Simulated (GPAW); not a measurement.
# Screening of a field by 1T-SrBr2 monolayer

Wanted: the out-of-plane polarisability of 1T-SrBr2 monolayer.

Calculated with GPAW 26.7.0; GPAW, PAW setups; layer in a repeated cell with vacuum, relaxation of atoms and in-plane cell, in the first sound run; inputs show where later runs differ.

Report form: the programs' logs are mostly left out.

## (1) Set-up

The cell holds 3 atoms: 2 Br and 1 Sr. Its edges and angles: a = 4.258 Å, b = 4.258 Å, c = 19.686 Å, α = 90.0°, β = 90.0°, γ = 120.0°. Vacuum lies along c.

## (2) Relaxation

Forces are removed first; all later runs use this geometry.

run.py

```python
import json
import numpy as np
from ase import Atoms
from ase.filters import FrechetCellFilter
from ase.optimize import BFGS
from gpaw import GPAW, PW

slab = Atoms(
    ['Br', 'Sr', 'Br'],
    positions=[
        [2.12913, 1.22926, 8.00000],
        [0.00000, 0.00000, 9.84282],
        [-0.00000, 2.45851, 11.68564]],
    cell=[[4.25826, 0.0, 0.0], [-2.12913, 3.68777, 0.0], [0.0, 0.0, 19.6856]],
    pbc=[True, True, True])

slab.calc = GPAW(mode=PW(600), xc='PBE', kpts={'size': (9, 9, 1), 'gamma': True},
                 occupations={'name': 'fermi-dirac', 'width': 0.05}, nbands='160%',
                 convergence={'density': 1e-05}, maxiter=200,
                 symmetry={'tolerance': 1e-3}, txt='slab.txt')
result = {}
# The in-plane cell is free; stress needs a cell that repeats along all three vectors
path = []
opt = BFGS(FrechetCellFilter(slab, mask=[1, 1, 0, 0, 0, 1]), maxstep=0.2)
opt.attach(lambda: path.append((slab.get_potential_energy(), slab.positions.tolist(), slab.get_forces().tolist())))
result['relaxed'] = bool(opt.run(fmax=0.02, steps=45))
result['path'] = path
result['cell'] = slab.cell.tolist()
print('in-plane lattice', slab.cell.cellpar().round(4)[[0, 1, 5]])
energy = slab.get_potential_energy()
fermi = slab.calc.get_fermi_level()
v = slab.calc.get_electrostatic_potential().mean((0, 1)) - fermi
n = slab.calc.get_pseudo_density().mean((0, 1))
L = slab.cell[2, 2]
z = np.arange(len(v)) * L / len(v)
low, high = slab.positions[:, 2].min(), slab.positions[:, 2].max()
below, above = np.interp([low - 5.8, high + 5.8], z, v)
slopes = [np.interp(x, z, np.gradient(v, z)) for x in (low - 5.8, high + 5.8)]
eps = np.array([[slab.calc.get_eigenvalues(k, s) for k in range(len(slab.calc.get_ibz_k_points()))]
                for s in range(slab.calc.get_number_of_spins())]) - fermi
top, bottom = eps[eps < 0].max(), eps[eps > 0].min()
dipole = slab.get_dipole_moment()[2]
print(f'energy {energy:.4f} eV, Fermi level {fermi:.4f} eV, dipole {dipole:.5f} e A')
print(f'potential 5.8 A off the faces, from the Fermi level: lower {below:.4f} eV, upper {above:.4f} eV')
print(f'slope of the potential there: lower {slopes[0]:.5f}, upper {slopes[1]:.5f} eV/A')
print(f'nearest levels on the mesh: {top:.4f} and {bottom:.4f} eV')
print('magnetic moment', round(slab.get_magnetic_moment(), 3))
result.update(energy=energy, fermi=fermi, dipole=dipole, below=below, above=above, slopes=slopes, edges=[top, bottom],
              z=z.tolist(), v=v.tolist(), n=n.tolist(), positions=slab.positions.tolist(),
              forces=slab.get_forces(apply_constraint=False).tolist(), moments=slab.get_magnetic_moments().tolist())
json.dump(result, open('result.json', 'w'))
```

Launch:

```sh
$ OMP_NUM_THREADS=1 OPENBLAS_NUM_THREADS=1 python run.py
```

Run time: 2.6 min. Hardware: 1 thread of Intel Xeon Platinum 8559C (Emerald Rapids), shared host; peak memory 0.44 GiB.

This step gave:

- dipole along the normal: 4.47e-4 e·Å
- levels nearest the Fermi level on the mesh: -2.585, 2.419 eV from the Fermi level

The electrostatic potential energy of an electron (without an applied field's), less the Fermi level, planar mean by z:

```csv
z (Å),"electrostatic potential energy of an electron (without an applied field's), less the Fermi level, planar mean (eV)"
0,4.91
1,4.91
2,4.91
3,4.91
4,4.91
5,4.91
6,4.88
7,4.33
8,-4.69
9,-2.84
10,-9.02
11,-4.83
12,0.275
13,4.69
14,4.89
15,4.90
16,4.90
17,4.91
18,4.91
19,4.91
```

Pseudo valence density, planar mean against z:

```csv
z (Å),"pseudo valence density, planar mean (e/Å³)"
4,2.6e-6
5,6.1e-5
6,0.00137
7,0.0314
8,0.223
9,0.245
10,0.407
11,0.251
12,0.181
13,0.0116
14,5.2e-4
15,2.3e-5
```

The relaxation lowered the energy of the cell by 0.191 eV (energies extrapolated to zero smearing; the optimiser's log prints free energies). The largest force left on a free atom is 0.0057 eV/Å.

## (3) Plane waves, PBE

With the geometry fixed, the planar mean of the potential gives the vacuum level on each side.

This step: GPAW, PAW setups; slab in vacuum (GPAW 26.7.0).

The cell differs from the one that the last finished run ended in (c 19.686 → 19.115 Å).

Edit run.py of step 2 so:

```diff
@@ -3,4 +3,2 @@
 from ase import Atoms
-from ase.filters import FrechetCellFilter
-from ase.optimize import BFGS
 from gpaw import GPAW, PW
@@ -10,21 +8,14 @@
     positions=[
-        [2.12913, 1.22926, 8.00000],
-        [0.00000, 0.00000, 9.84282],
-        [-0.00000, 2.45851, 11.68564]],
-    cell=[[4.25826, 0.0, 0.0], [-2.12913, 3.68777, 0.0], [0.0, 0.0, 19.6856]],
-    pbc=[True, True, True])
+        [2.31036, 1.33389, 8.00000],
+        [0.00000, -0.00000, 9.55736],
+        [0.00000, 2.66777, 11.11472]],
+    cell=[[4.62072, 0.0, 0.0], [-2.31036, 4.00167, 0.0], [0.0, 0.0, 19.1147]],
+    pbc=[True, True, False])
 
-slab.calc = GPAW(mode=PW(600), xc='PBE', kpts={'size': (9, 9, 1), 'gamma': True},
+slab.calc = GPAW(mode=PW(400), xc='PBE', kpts={'size': (9, 9, 1), 'gamma': True},
                  occupations={'name': 'fermi-dirac', 'width': 0.05}, nbands='160%',
                  convergence={'density': 1e-05}, maxiter=200,
+                 poissonsolver={'dipolelayer': 'xy'},
                  symmetry={'tolerance': 1e-3}, txt='slab.txt')
 result = {}
-# The in-plane cell is free; stress needs a cell that repeats along all three vectors
-path = []
-opt = BFGS(FrechetCellFilter(slab, mask=[1, 1, 0, 0, 0, 1]), maxstep=0.2)
-opt.attach(lambda: path.append((slab.get_potential_energy(), slab.positions.tolist(), slab.get_forces().tolist())))
-result['relaxed'] = bool(opt.run(fmax=0.02, steps=45))
-result['path'] = path
-result['cell'] = slab.cell.tolist()
-print('in-plane lattice', slab.cell.cellpar().round(4)[[0, 1, 5]])
 energy = slab.get_potential_energy()
```

The job ended after 14 s (1 thread; peak memory 0.24 GiB).

This step gave:

| Quantity | Value |
| --- | --- |
| dipole along the normal | 2.11e-4 e·Å |
| levels nearest the Fermi level on the mesh | -2.399, 2.606 eV from the Fermi level |
| upper work function | 5.091 eV |
| lower work function | 5.093 eV |
| upper ionisation energy | 7.490 eV |

Electrostatic potential energy of an electron (without an applied field's), less the Fermi level, planar mean against z:

```csv
z (Å),"electrostatic potential energy of an electron (without an applied field's), less the Fermi level, planar mean (eV)"
0.0,5.09
0.5,5.09
1.0,5.09
1.5,5.09
2.0,5.09
2.5,5.09
3.0,5.09
3.5,5.09
4.0,5.09
4.5,5.09
5.0,5.09
5.5,5.08
6.0,5.03
6.5,4.80
7.0,3.70
7.5,-0.947
8.0,-7.57
8.5,-3.65
9.0,-4.09
9.5,-9.40
10.0,-5.40
10.5,-2.90
11.0,-7.41
11.5,-2.81
12.0,3.11
12.5,4.67
13.0,5.00
13.5,5.07
14.0,5.09
14.5,5.09
15.0,5.09
15.5,5.09
16.0,5.09
16.5,5.09
17.0,5.09
17.5,5.09
18.0,5.09
18.5,5.09
19.0,5.09
```

Table of pseudo valence density, planar mean by z:

```
z (Å)  pseudo valence density, planar mean (e/Å³)
 0.00                                           0
 0.42                                           0
 1.06                                           0
 1.49                                           0
 2.12                                           0
 2.55                                           0
 2.97                                      6.4e-7
 3.61                                      1.5e-6
 4.04                                      6.7e-6
 4.67                                      5.2e-5
 5.10                                      2.0e-4
 5.52                                      7.4e-4
 6.16                                     0.00540
 6.58                                      0.0206
 7.22                                       0.129
 7.65                                       0.225
 8.07                                       0.220
 8.71                                       0.244
 9.13                                       0.309
 9.77                                       0.391
10.19                                       0.256
10.83                                       0.246
11.26                                       0.219
11.68                                       0.191
12.32                                      0.0397
12.74                                      0.0106
13.38                                     0.00143
13.81                                      3.8e-4
14.23                                      1.0e-4
14.87                                      1.4e-5
15.29                                      4.1e-6
15.93                                           0
16.35                                           0
16.78                                           0
17.42                                           0
17.84                                           0
18.48                                           0
18.90                                           0
```

The layer is gapped, so the Fermi level lies somewhere inside the gap, set by smearing and numerics, and these work functions are no property of the material; the band edges below the vacuum level are. The potential is flat to 6.4e-6 eV/Å where it is read, so the vacuum is wide enough.

## (4) Field on

A uniform field along the normal polarises the slab; the atoms stay fixed, so this is the electronic response alone.

Edit run.py of step 3 so:

```diff
@@ -4,2 +4,3 @@
 from gpaw import GPAW, PW
+from gpaw.external import ConstantElectricField
 
@@ -18,2 +19,3 @@
                  poissonsolver={'dipolelayer': 'xy'},
+                 external=ConstantElectricField(-0.2, [0, 0, 1]),
                  symmetry={'tolerance': 1e-3}, txt='slab.txt')
```

It took 37 s on 1 thread; peak memory 0.34 GiB.

This step gave:

```yaml
dipole_along_the_normal: -0.08233 e·Å
levels_nearest_the_fermi_level_on_the_mesh: -2.060, 2.919 eV from the Fermi level
potential_below_the_slab_the_applied_field_s_own_ramp_left_out: 5.025 eV from the Fermi level
potential_above_the_slab_the_applied_field_s_own_ramp_left_out: 5.830 eV from the Fermi level
```

Table of electrostatic potential energy of an electron (without an applied field's), less the Fermi level, planar mean by z:

```
z (Å)  electrostatic potential energy of an electron (without an applied field's), less the Fermi level, planar mean (eV)
    0                                                                                                                5.43
    1                                                                                                                5.02
    2                                                                                                                5.02
    3                                                                                                                5.02
    4                                                                                                                5.02
    5                                                                                                                5.02
    6                                                                                                                4.97
    7                                                                                                                3.68
    8                                                                                                               -7.46
    9                                                                                                               -3.83
   10                                                                                                               -5.01
   11                                                                                                               -6.86
   12                                                                                                                3.79
   13                                                                                                                5.73
   14                                                                                                                5.83
   15                                                                                                                5.83
   16                                                                                                                5.83
   17                                                                                                                5.83
   18                                                                                                                5.83
   19                                                                                                                5.56
```

Force by atom:

```csv
atom,x (eV/Å),y (eV/Å),z (eV/Å),size
Br1,0.000,0.000,0.054,0.054
Sr2,0.000,0.000,-0.123,0.123
Br3,0.000,0.000,0.069,0.069
```

The dipole is now -0.0823 e Å, against 2.1e-4 in the run without a field.

## (5) In a field

Edit run.py of step 4 so:

```diff
@@ -19,3 +19,3 @@
                  poissonsolver={'dipolelayer': 'xy'},
-                 external=ConstantElectricField(-0.2, [0, 0, 1]),
+                 external=ConstantElectricField(-0.1, [0, 0, 1]),
                  symmetry={'tolerance': 1e-3}, txt='slab.txt')
```

The job ended after 35 s (1 thread; peak memory 0.34 GiB).

Numbers from this step:

```
dipole along the normal                                         : -0.04116 e·Å
levels nearest the Fermi level on the mesh                      : -2.065, 2.934 eV from the Fermi level
potential below the slab, the applied field's own ramp left out : 5.224 eV from the Fermi level
potential above the slab, the applied field's own ramp left out : 5.627 eV from the Fermi level
```

Table of electrostatic potential energy of an electron (without an applied field's), less the Fermi level, planar mean by z:

```csv
z (Å),"electrostatic potential energy of an electron (without an applied field's), less the Fermi level, planar mean (eV)"
0.0,5.43
0.5,5.22
1.0,5.22
1.5,5.22
2.0,5.22
2.5,5.22
3.0,5.22
3.5,5.22
4.0,5.22
4.5,5.22
5.0,5.22
5.5,5.21
6.0,5.17
6.5,4.94
7.0,3.85
7.5,-0.765
8.0,-7.35
8.5,-3.39
9.0,-3.80
9.5,-9.07
10.0,-5.04
10.5,-2.50
11.0,-6.97
11.5,-2.33
12.0,3.62
12.5,5.19
13.0,5.53
13.5,5.61
14.0,5.62
14.5,5.63
15.0,5.63
15.5,5.63
16.0,5.63
16.5,5.63
17.0,5.63
17.5,5.63
18.0,5.63
18.5,5.63
19.0,5.49
```

Force by atom:

```
atom  x (eV/Å)  y (eV/Å)  z (eV/Å)    size
 Br1    0.0000    0.0000    0.0243  0.0243
 Sr2    0.0000    0.0000   -0.0617  0.0617
 Br3    0.0000    0.0000    0.0376  0.0376
```

The dipole is now -0.0412 e Å, against 2.1e-4 in the run without a field.

## (6) Field on

Edit run.py of step 5 so:

```diff
@@ -19,3 +19,3 @@
                  poissonsolver={'dipolelayer': 'xy'},
-                 external=ConstantElectricField(-0.1, [0, 0, 1]),
+                 external=ConstantElectricField(-0.05, [0, 0, 1]),
                  symmetry={'tolerance': 1e-3}, txt='slab.txt')
```

Wall time 34 s (1 thread); peak memory 0.34 GiB.

## (7) Field on

Edit run.py of step 6 so:

```diff
@@ -19,3 +19,3 @@
                  poissonsolver={'dipolelayer': 'xy'},
-                 external=ConstantElectricField(-0.05, [0, 0, 1]),
+                 external=ConstantElectricField(0.05, [0, 0, 1]),
                  symmetry={'tolerance': 1e-3}, txt='slab.txt')
```

Run time: 34 s. Hardware: 1 thread; peak memory 0.34 GiB.

Table of electrostatic potential energy of an electron (without an applied field's), less the Fermi level, planar mean by z:

```
z (Å)  electrostatic potential energy of an electron (without an applied field's), less the Fermi level, planar mean (eV)
  0.0                                                                                                                5.43
  0.5                                                                                                                5.53
  1.0                                                                                                                5.53
  1.5                                                                                                                5.53
  2.0                                                                                                                5.53
  2.5                                                                                                                5.53
  3.0                                                                                                                5.53
  3.5                                                                                                                5.53
  4.0                                                                                                                5.53
  4.5                                                                                                                5.53
  5.0                                                                                                                5.52
  5.5                                                                                                                5.51
  6.0                                                                                                                5.46
  6.5                                                                                                                5.23
  7.0                                                                                                                4.12
  7.5                                                                                                              -0.540
  8.0                                                                                                               -7.18
  8.5                                                                                                               -3.28
  9.0                                                                                                               -3.74
  9.5                                                                                                               -9.06
 10.0                                                                                                               -5.09
 10.5                                                                                                               -2.60
 11.0                                                                                                               -7.13
 11.5                                                                                                               -2.55
 12.0                                                                                                                3.36
 12.5                                                                                                                4.91
 13.0                                                                                                                5.24
 13.5                                                                                                                5.31
 14.0                                                                                                                5.32
 14.5                                                                                                                5.32
 15.0                                                                                                                5.32
 15.5                                                                                                                5.32
 16.0                                                                                                                5.32
 16.5                                                                                                                5.32
 17.0                                                                                                                5.32
 17.5                                                                                                                5.32
 18.0                                                                                                                5.32
 18.5                                                                                                                5.32
 19.0                                                                                                                5.39
```

## (8) Field on

Edit run.py of step 7 so:

```diff
@@ -19,3 +19,3 @@
                  poissonsolver={'dipolelayer': 'xy'},
-                 external=ConstantElectricField(0.05, [0, 0, 1]),
+                 external=ConstantElectricField(0.1, [0, 0, 1]),
                  symmetry={'tolerance': 1e-3}, txt='slab.txt')
```

Elapsed: 34 s, on 1 thread; peak memory 0.34 GiB.

The dipole is now 0.0412 e Å, against 2.1e-4 in the run without a field.

(Continued in part 2 of 2.)

[Logs are printed without paths, hosts, clocks, repeated set-up lines and the standing remarks that a program may print on its own settings, such as how far it seeks lower states.]

[Hosts, paths, dates, database ids (printed as entryN), source tags and the programs' standing remarks are cut or masked in the printed files.]
